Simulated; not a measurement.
Entries from a set of simulations; values are calculated unless marked as measured.

```
! title: I(V) of Ir(111) / 4.0 Å vacuum / Rh(111)
! method: plane-wave DFT, PBEsol, PAW files; density and current solved under bias between two reservoirs (Landauer), atoms on ideal sites; PAW set soft_1 (and 1 further level or step)
! program: unnamed code
! settings of one run: cutoff 420 eV, 8×8×1 k-mesh, Fermi-Dirac occupations, smearing width 0.1 eV, left face Ir(111), right face Rh(111), gap 4 A, plane to plane, PAW set soft 1
! cost: 1 run, 11 min in all on 4 threads of Arm Neoverse V1, shared host (the runs of this entry)
! notes: The program’s warnings: xc potential rough in thin density. On every other k-point the current differs by up to 7.7 % (at 0.3 V), a sign, though no proof, that the mesh serves. Spin-orbit coupling is left out, which matters for Ir.
! conductance at 0 V: 4.7e14 S/m²
! current density at -0.6 V: -2.58e14 A/m²
! current density at -0.3 V: -1.30e14 A/m²
! current density at 0.3 V: 1.26e14 A/m²
! current density at 0.6 V: 2.55e14 A/m²
! voltage drop at 0.6 V: 0.536 V
CELL_PARAMETERS angstrom
2.71487 0.00000 0.00000
-1.35743 2.35114 0.00000
0.00000 0.00000 63.86516
ATOMIC_POSITIONS crystal
Ir 0.00000 0.00000 0.10961
Ir 0.33333 0.66667 0.14431
Ir 0.66667 0.33333 0.17902
Ir 0.00000 0.00000 0.21373
Ir 0.33333 0.66667 0.24844
Ir 0.66667 0.33333 0.28315
Ir 0.00000 0.00000 0.31786
Ir 0.33333 0.66667 0.35257
Ir 0.66667 0.33333 0.38728
Ir 0.00000 0.00000 0.42198
Ir 0.33333 0.66667 0.45669
Rh 0.00000 0.00000 0.51933
Rh 0.33333 0.66667 0.55306
Rh 0.66667 0.33333 0.58679
Rh 0.00000 0.00000 0.62053
Rh 0.33333 0.66667 0.65426
Rh 0.66667 0.33333 0.68799
Rh 0.00000 0.00000 0.72173
Rh 0.33333 0.66667 0.75546
Rh 0.66667 0.33333 0.78919
Rh 0.00000 0.00000 0.82293
Rh 0.33333 0.66667 0.85666
Rh 0.66667 0.33333 0.89039
```

[Logs are printed without paths, hosts, clocks, repeated set-up lines and the standing remarks that a program may print on its own settings, such as how far it seeks lower states.]

[Hosts, paths, dates, database ids (printed as entryN), source tags and the programs' standing remarks are cut or masked in the printed files.]
